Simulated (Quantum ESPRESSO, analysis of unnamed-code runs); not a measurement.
# Vibrations at B_C-B_C in C (Fd-3m) from displaced atoms (Quantum ESPRESSO)

Aim: the highest vibrational modes at B_C-B_C in C (Fd-3m), charge 0, from forces under small displacements. Model: a cell of 64 host atoms with 2 B put on sites of the host.

Main program and level: Quantum ESPRESSO 7.5; Quantum ESPRESSO plane-wave DFT, PBE, GBRV 1.5 PBE potentials; relaxation and finite-displacement force constants of a defect supercell.

### Step 1. The starting structure

The cell holds 64 atoms: 62 C and 2 B. Its edges and angles: a = 7.142 Å, b = 7.142 Å, c = 7.142 Å, α = 90.0°, β = 90.0°, γ = 90.0°. It derives from C. Nearest the centre at fractional (0.438, 0.438, 0.562): B57 at 0.78 Å, B16 at 0.78 Å, C61 at 1.94 Å, C12 at 1.95 Å, C27 at 1.95 Å, C42 at 1.95 Å, C38 at 1.96 Å, C23 at 1.97 Å.

The host's cell was relaxed beforehand at this level; the supercell's shortest repeat is 7.1 Å, and it is sampled at the zone centre.

### Step 2. Relaxation

Harmonic modes want a structure without forces; the start is slightly displaced and has no symmetry.

pw.in

```
&CONTROL
  calculation = 'relax'
  prefix = 'pwscf'
  outdir = './tmp'
  pseudo_dir = './pseudo'
  tprnfor = .true.
  disk_io = 'low'
  nstep = 90
  forc_conv_thr = 0.00047
  etot_conv_thr = 0.0001
/
&SYSTEM
  ibrav = 0
  nat = 64
  ntyp = 2
  ecutwfc = 45
  ecutrho = 360
  nbnd = 135
  occupations = 'smearing'
  smearing = 'fd'
  degauss = 0.00073499
  nosym = .true.
/
&ELECTRONS
  conv_thr = 6d-08
  electron_maxstep = 100
  mixing_beta = 0.5
/
&IONS
  ion_dynamics = 'bfgs'
/
ATOMIC_SPECIES
C     12.0110 c_pbe_v1.2.uspp.F.UPF
B     10.8100 b_pbe_v1.4.uspp.F.UPF
CELL_PARAMETERS angstrom
   7.1418918431    0.0000000000    0.0000000000
   0.0000000000    7.1418918431    0.0000000000
   0.0000000000    0.0000000000    7.1418918431
ATOMIC_POSITIONS crystal
C      0.0000025837    0.0006274504   -0.0005757673
C     -0.0018704956    0.2490450623    0.2479172608
C      0.2501263186    0.0028148324    0.2489662266
C      0.2486968266    0.2510288073    0.0007495640
C      0.1252213998    0.1230457530    0.1249385629
C      0.1264603341    0.3721767679    0.3740388770
C      0.3710068926    0.1222916047    0.3711318337
C      0.3745062419    0.3723380026    0.1255697321
C      0.0003292218   -0.0003926080    0.4947140903
C     -0.0011314080    0.2498981342    0.7502379810
C      0.2467862806   -0.0010034175    0.7479448322
C      0.2483012122    0.2522281882    0.4983039480
C      0.1249316952    0.1268574697    0.6237742734
C      0.1247653942    0.3752320061    0.8751339598
C      0.3724270350    0.1251599161    0.8778539149
B      0.3717505570    0.3768049476    0.6252506773
C     -0.0013472699    0.5042014425    0.0016009618
C     -0.0025188471    0.7501565052    0.2512112118
C      0.2496035040    0.5014343054    0.2498602947
C      0.2514014093    0.7530213057   -0.0014190825
C      0.1254266487    0.6240269226    0.1252672998
C      0.1225065545    0.8737833022    0.3745879328
C      0.3768876592    0.6274052913    0.3722202160
C      0.3733310255    0.8763586808    0.1208153529
C     -0.0009727882    0.4997956698    0.5026400882
C      0.0014479439    0.7493127589    0.7492258860
C      0.2494745186    0.5031998442    0.7491010261
C      0.2493621850    0.7507405371    0.4997463478
C      0.1245856471    0.6226601428    0.6249758016
C      0.1240683535    0.8774491993    0.8763716712
C      0.3749492916    0.6264037899    0.8742861775
C      0.3772097640    0.8749886594    0.6262252685
C      0.4972887578    0.0007281265   -0.0035457078
C      0.4957252315    0.2493605121    0.2481098966
C      0.7503445574    0.0047146261    0.2482531452
C      0.7486895414    0.2504314066    0.0010354678
C      0.6246294972    0.1245674879    0.1264753716
C      0.6260919536    0.3728289874    0.3748336968
C      0.8750741124    0.1227852830    0.3755457359
C      0.8731980479    0.3770416160    0.1254048211
C      0.5001875690   -0.0012413273    0.4997508857
C      0.4958041658    0.2476237232    0.7507620666
C      0.7455294050    0.0017781182    0.7463327018
C      0.7515893656    0.2482242162    0.5016361024
C      0.6252750347    0.1217722104    0.6276235669
C      0.6280279942    0.3748617910    0.8744246981
C      0.8746642340    0.1229519033    0.8773073440
C      0.8738597729    0.3748924856    0.6233338524
C      0.4986850688    0.4973164145    0.0026402024
C      0.4996763724    0.7520287096    0.2500279854
C      0.7485415555    0.4993138682    0.2488233558
C      0.7500167164    0.7492118331   -0.0006299207
C      0.6221046019    0.6233053945    0.1284739903
C      0.6235902197    0.8727861039    0.3757084810
C      0.8779556711    0.6219461363    0.3745620449
C      0.8736725102    0.8713013593    0.1265435547
B      0.4999507611    0.5001500482    0.4984199324
C      0.5009551758    0.7488673225    0.7496998627
C      0.7476723378    0.4974458390    0.7528049960
C      0.7489349362    0.7506126115    0.4999290305
C      0.6240734699    0.6239331378    0.6263233523
C      0.6243659923    0.8746819254    0.8750466716
C      0.8774710014    0.6264292662    0.8758035692
C      0.8738163401    0.8720974734    0.6269942824
K_POINTS gamma
```

Launch:

```bash
$ OMP_NUM_THREADS=1 mpirun -n 4 pw.x -in pw.in > pw.out
```

Log:

```text
[shortened: banners, details of potentials and solvers, and blank lines are left out]
     gamma-point specific algorithms are used
     bravais-lattice index     =            0
     lattice parameter (alat)  =      13.4962  a.u.
     unit-cell volume          =    2458.3086 (a.u.)^3
     number of atoms/cell      =           64
     number of atomic types    =            2
     number of electrons       =       254.00
     number of Kohn-Sham states=          135
     kinetic-energy cutoff     =      45.0000  Ry
     charge density cutoff     =     360.0000  Ry
     scf convergence threshold =      6.0E-08
     mixing beta               =       0.5000
     number of iterations used =            8  plain     mixing
     energy convergence thresh.=      1.0E-04
     force convergence thresh. =      4.7E-04
     Exchange-correlation=  SLA  PW   PBX  PBC
                           (   1   4   3   4   0   0   0)
     nstep                     =           90
     crystal axes: (cart. coord. in units of alat)
               a(1) = (   1.000000   0.000000   0.000000 )
               a(2) = (   0.000000   1.000000   0.000000 )
               a(3) = (   0.000000   0.000000   1.000000 )
     PseudoPot. # 1 for C  read from file:
     c_pbe_v1.2.uspp.F.UPF
     Pseudo is Ultrasoft + core correction, Zval =  4.0
     PseudoPot. # 2 for B  read from file:
     b_pbe_v1.4.uspp.F.UPF
     Pseudo is Ultrasoft + core correction, Zval =  3.0
     atomic species   valence    mass     pseudopotential
     C                 4.00    12.01100     C ( 1.00)
     B                 3.00    10.81000     B ( 1.00)
     No symmetry found
     site n.     atom                  positions (alat units)
         1        C      tau(   1) = (   0.0000026   0.0006275  -0.0005758  )
         2        C      tau(   2) = (  -0.0018705   0.2490451   0.2479173  )
         3        C      tau(   3) = (   0.2501263   0.0028148   0.2489662  )
         4        C      tau(   4) = (   0.2486968   0.2510288   0.0007496  )
[...]
number of k points=     1  Fermi-Dirac smearing, width (Ry)=  0.0007
                       cart. coord. in units 2pi/alat
        k(    1) = (   0.0000000   0.0000000   0.0000000), wk =   2.0000000
     Dense  grid:   141621 G-vectors     FFT dimensions: (  81,  81,  81)
     Smooth grid:    50189 G-vectors     FFT dimensions: (  60,  60,  60)
     starting charge     253.9969, renormalised to     254.0000
     Self-consistent Calculation
     iteration #  1     ecut=    45.00 Ry     beta= 0.50
     total energy              =    -723.70231315 Ry
     estimated scf accuracy    <       4.39753659 Ry
     iteration #  2     ecut=    45.00 Ry     beta= 0.50
     total energy              =    -723.56995003 Ry
     estimated scf accuracy    <       1.74656665 Ry
     iteration #  3     ecut=    45.00 Ry     beta= 0.50
     total energy              =    -723.87756893 Ry
     estimated scf accuracy    <       0.79751966 Ry
[...]
estimated scf accuracy    <       0.00000017 Ry
[... 43 further cycles ...]
     iteration #  5     ecut=    45.00 Ry     beta= 0.50
     total energy              =    -724.08474273 Ry
     estimated scf accuracy    <          9.5E-09 Ry
     iteration #  6     ecut=    45.00 Ry     beta= 0.50
     total energy              =    -724.08474273 Ry
     estimated scf accuracy    <          2.0E-09 Ry
     iteration #  7     ecut=    45.00 Ry     beta= 0.50
     End of self-consistent calculation
          k = 0.0000 0.0000 0.0000 (  6267 PWs)   bands (ev):
    -8.1381  -5.9659  -5.9658  -5.9081  -5.9077  -5.8654  -5.4770  -3.7925
    -3.7925  -3.7834  -3.7817  -3.7816  -3.7770  -3.7381  -3.7376  -3.6149
    -3.6148  -3.4085  -3.0636  -2.3986  -2.3984  -2.2402  -1.4309  -0.0983
    -0.0386  -0.0383   0.0095   0.5029   0.5034   0.5378   0.5423   0.5427
[...]
the Fermi energy is    14.0615 ev
!    total energy              =    -724.08474273 Ry
     estimated scf accuracy    <          1.7E-10 Ry
     smearing contrib. (-TS)   =       0.00000000 Ry
     internal energy E=F+TS    =    -724.08474273 Ry
     The total energy is F=E-TS. E is the sum of the following terms:
     one-electron contribution =     250.37696269 Ry
     hartree contribution      =      63.74272536 Ry
     xc contribution           =    -234.91475981 Ry
     ewald contribution        =    -803.28967098 Ry
     convergence has been achieved in   7 iterations
     Forces acting on atoms (cartesian axes, Ry/au):
     atom    1 type  1   force =     0.00008544   -0.00001084    0.00005680
     atom    2 type  1   force =     0.00018067   -0.00009201    0.00008426
     atom    3 type  1   force =     0.00023798   -0.00015146    0.00047563
     atom    4 type  1   force =     0.00010612   -0.00023458    0.00020717
[...]
Total force =     0.003167     Total SCF correction =     0.000030
     Energy error            =      2.8E-05 Ry
     Gradient error          =      7.8E-04 Ry/Bohr
     number of scf cycles    =   7
     number of bfgs steps    =   6
     energy             old  =    -724.0847150992 Ry
     energy             new  =    -724.0847427332 Ry
     CASE: energy            _new < energy            _old
     new trust radius        =       0.0019239760 bohr
     new conv_thr            =       0.0000000006 Ry
ATOMIC_POSITIONS (crystal)
C               -0.0002574856        0.0002688103       -0.0005739467
C               -0.0010448525        0.2501083962        0.2487285573
C                0.2495595608       -0.0005042882        0.2486852256
C                0.2497568752        0.2503025075       -0.0006717438
[...]
Self-consistent Calculation
     iteration #  1     ecut=    45.00 Ry     beta= 0.50
     total energy              =    -724.08475032 Ry
     estimated scf accuracy    <       0.00000721 Ry
     iteration #  2     ecut=    45.00 Ry     beta= 0.50
     total energy              =    -724.08475115 Ry
     estimated scf accuracy    <       0.00000732 Ry
     iteration #  3     ecut=    45.00 Ry     beta= 0.50
     total energy              =    -724.08475250 Ry
     estimated scf accuracy    <       0.00000029 Ry
[...]
estimated scf accuracy    <       0.00000004 Ry
     iteration #  5     ecut=    45.00 Ry     beta= 0.50
     total energy              =    -724.08475255 Ry
     estimated scf accuracy    <          4.5E-09 Ry
     iteration #  6     ecut=    45.00 Ry     beta= 0.50
     total energy              =    -724.08475255 Ry
     estimated scf accuracy    <          8.4E-10 Ry
     iteration #  7     ecut=    45.00 Ry     beta= 0.50
     End of self-consistent calculation
          k = 0.0000 0.0000 0.0000 (  6267 PWs)   bands (ev):
    -8.1380  -5.9658  -5.9654  -5.9078  -5.9075  -5.8656  -5.4773  -3.7923
    -3.7921  -3.7828  -3.7818  -3.7814  -3.7770  -3.7380  -3.7376  -3.6152
    -3.6151  -3.4085  -3.0639  -2.3986  -2.3985  -2.2404  -1.4313  -0.0980
    -0.0385  -0.0384   0.0091   0.5031   0.5033   0.5386   0.5424   0.5426
[...]
the Fermi energy is    14.0616 ev
!    total energy              =    -724.08475255 Ry
     estimated scf accuracy    <          1.2E-10 Ry
     smearing contrib. (-TS)   =       0.00000000 Ry
     internal energy E=F+TS    =    -724.08475255 Ry
     The total energy is F=E-TS. E is the sum of the following terms:
     one-electron contribution =     250.39945959 Ry
     hartree contribution      =      63.73102627 Ry
     xc contribution           =    -234.91421217 Ry
     ewald contribution        =    -803.30102624 Ry
     convergence has been achieved in   7 iterations
     Forces acting on atoms (cartesian axes, Ry/au):
     atom    1 type  1   force =    -0.00006394   -0.00000062   -0.00011975
     atom    2 type  1   force =    -0.00010227    0.00003333    0.00005240
     atom    3 type  1   force =     0.00024343   -0.00008742    0.00028148
     atom    4 type  1   force =     0.00007317   -0.00006530    0.00013990
[...]
Total force =     0.001583     Total SCF correction =     0.000034
     Energy error            =      9.8E-06 Ry
     Gradient error          =      3.7E-04 Ry/Bohr
     bfgs converged in   8 scf cycles and   7 bfgs steps
     (criteria: energy <  1.0E-04 Ry, force <  4.7E-04 Ry/Bohr)
     End of BFGS Geometry Optimization
     Final energy             =    -724.0847525488 Ry
Begin final coordinates
ATOMIC_POSITIONS (crystal)
C               -0.0002574856        0.0002688103       -0.0005739467
C               -0.0010448525        0.2501083962        0.2487285573
C                0.2495595608       -0.0005042882        0.2486852256
C                0.2497568752        0.2503025075       -0.0006717438
[...]
End final coordinates
   JOB DONE.
```

It took 58 s on 4 MPI ranks of Arm Neoverse V1, shared host; peak memory 0.63 GiB; 3.9 min of CPU time.

Relaxation path:

```tsv
step	energy less that of the first step (eV)
0	0.0000
1	-1.4451
2	-1.6522
3	-1.6856
4	-1.6931
5	-1.6945
6	-1.6948
7	-1.6950
```

The atoms that moved most (Å):

```tsv
atom	dx	dy	dz	length
B16	-0.079	-0.111	0.094	0.166
B57	0.093	0.095	-0.087	0.158
C42	0.074	0.006	0.003	0.074
C23	-0.067	-0.009	0.009	0.069
C12	-0.003	-0.027	-0.038	0.047
C43	0.035	-0.017	0.023	0.045
C61	0.012	0.016	0.039	0.044
C35	-0.005	-0.035	0.009	0.037
```

First to last step the energy falls by 1.695 eV; the largest move, 0.17 Å, is that of B16.

### Step 3. Displaced atoms

Forces at +u and −u give one row of force constants by a central difference; the threshold is tighter, since small differences of forces are read.

8 atoms, those nearest to the centre (C12, B16, C23, C27, C38, C42, B57 and C61) are moved by ±0.015 Å along x, y and z, one at a time: 48 runs. The first:

pw.in

```
&CONTROL
  calculation = 'scf'
  prefix = 'pwscf'
  outdir = './tmp'
  pseudo_dir = './pseudo'
  tprnfor = .true.
  disk_io = 'low'
/
&SYSTEM
  ibrav = 0
  nat = 64
  ntyp = 2
  ecutwfc = 45
  ecutrho = 360
  nbnd = 135
  occupations = 'smearing'
  smearing = 'fd'
  degauss = 0.00073499
  nosym = .true.
/
&ELECTRONS
  conv_thr = 1d-09
  electron_maxstep = 100
  mixing_beta = 0.5
  startingpot = 'file'
  startingwfc = 'file'
/
ATOMIC_SPECIES
C     12.0110 c_pbe_v1.2.uspp.F.UPF
B     10.8100 b_pbe_v1.4.uspp.F.UPF
CELL_PARAMETERS angstrom
   7.1418918431    0.0000000000    0.0000000000
   0.0000000000    7.1418918431    0.0000000000
   0.0000000000    0.0000000000    7.1418918431
ATOMIC_POSITIONS crystal
C     -0.0002574856    0.0002688103   -0.0005739467
C     -0.0010448525    0.2501083962    0.2487285573
[... 9 atom lines left out ...]
C      0.2500293420    0.2484475819    0.4929740394
[... 3 atom lines left out ...]
B      0.3607421666    0.3612324879    0.6384516216
[... 21 atom lines left out ...]
C      0.6256834307    0.3678994794    0.3735079061
[... 3 atom lines left out ...]
C      0.5061807428    0.2484228407    0.7512464806
[... 14 atom lines left out ...]
B      0.5129048119    0.5134086118    0.4862571010
[... 3 atom lines left out ...]
C      0.6256962256    0.6261630439    0.6317545419
[... 2 atom lines left out ...]
C      0.8740013532    0.8744861634    0.6259623544
K_POINTS gamma
```

Log:

```text
[shortened: banners, details of potentials and solvers, and blank lines are left out]
[banner, memory and clock lines left out]
     gamma-point specific algorithms are used
     bravais-lattice index     =            0
     lattice parameter (alat)  =      13.4962  a.u.
     unit-cell volume          =    2458.3086 (a.u.)^3
     number of atoms/cell      =           64
     number of atomic types    =            2
     number of electrons       =       254.00
     number of Kohn-Sham states=          135
     kinetic-energy cutoff     =      45.0000  Ry
     charge density cutoff     =     360.0000  Ry
     scf convergence threshold =      1.0E-09
     mixing beta               =       0.5000
     number of iterations used =            8  plain     mixing
     Exchange-correlation=  SLA  PW   PBX  PBC
                           (   1   4   3   4   0   0   0)
     crystal axes: (cart. coord. in units of alat)
               a(1) = (   1.000000   0.000000   0.000000 )
[...]
The initial density is read from file :
     ./tmp/pwscf.save/charge-density
     Self-consistent Calculation
     iteration #  1     ecut=    45.00 Ry     beta= 0.50
     total energy              =    -724.08197239 Ry
     estimated scf accuracy    <       0.00808010 Ry
     iteration #  2     ecut=    45.00 Ry     beta= 0.50
[...]
total energy              =    -724.08441033 Ry
     estimated scf accuracy    <          1.4E-09 Ry
     iteration # 10     ecut=    45.00 Ry     beta= 0.50
[...]
k = 0.0000 0.0000 0.0000 (  6267 PWs)   bands (ev):
    -8.1374  -5.9659  -5.9642  -5.9082  -5.9060  -5.8638  -5.4780  -3.7921
[...]
the Fermi energy is    14.0564 ev
!    total energy              =    -724.08441033 Ry
     estimated scf accuracy    <          2.9E-10 Ry
[...]
convergence has been achieved in  10 iterations
     Forces acting on atoms (cartesian axes, Ry/au):
     atom    1 type  1   force =    -0.00003987   -0.00007506   -0.00014549
[...]
Total force =     0.027332     Total SCF correction =     0.000039
```

The job ended after 9.3 s (4 MPI ranks; peak memory 0.39 GiB; 37 s of CPU time).

Force on B16 when it is itself moved (eV/Å):

```tsv
move	Fx	Fy	Fz
−x	0.5154	-0.1097	0.1077
+x	-0.5117	0.1269	-0.1288
−y	-0.1134	0.5190	0.1075
+y	0.1233	-0.5080	-0.1286
−z	0.1232	0.1266	0.5059
+z	-0.1133	-0.1094	-0.5208
```

The 48 runs took 7.1 min together.

### Step 4. The modes

The force constants among the moved atoms are symmetrised, corrected on the diagonal by the sum over all atoms, weighted by the masses and diagonalised.

Frequencies (cm⁻¹): 602, 668, 689, 689, 697, 697, 841, 841, 867, 867, 910, 945, 957, 963, 1041, 1041, 1043, 1043, 1089, 1093, 1245, 1245, 1298, 1299.

The highest, neighbours within 1.3 cm⁻¹ together:

```tsv
mode (cm⁻¹)	modes	mostly on	share
1299	2	2 B atoms	0.52
1245	2	6 C atoms	0.51
1093	1	6 C atoms	0.98
1089	1	6 C atoms	0.97
1043	2	6 C atoms	1.00
1041	2	6 C atoms	1.00
963	1	6 C atoms	1.00
957	1	6 C atoms	1.00
```

### Step 5. Summary of results

- atoms displaced: 8
- highest modes: 1299 (2 modes), 1245 (2 modes), 1093, 1089 cm⁻¹
- highest mode lies on: 2 B atoms, share 0.52

The highest mode lies at 1299 cm⁻¹, with a share of 0.52 on 2 B atoms. In the relaxed cell the nearest neighbours of B16 are C42 at 1.54 Å, C27 at 1.54 Å and C12 at 1.54 Å. The host's spectrum isn't part of this session; modes inside it are discrete here only because the other atoms are held. The runs told in this session's steps took 8.1 min of wall time together, on 4 MPI ranks. Limits: harmonic modes at zero temperature, one cell at the zone centre, and PBE's own bond lengths, which move frequencies by a few per cent; hydrogen in a bridge or a short hydrogen bond is strongly anharmonic, and modes on the outer displaced atoms depend on the cut.

[Logs are printed without paths, hosts, clocks, repeated set-up lines and the standing remarks that a program may print on its own settings, such as how far it seeks lower states.]

[Hosts, paths, dates, database ids (printed as entryN), source tags and the programs' standing remarks are cut or masked in the printed files.]
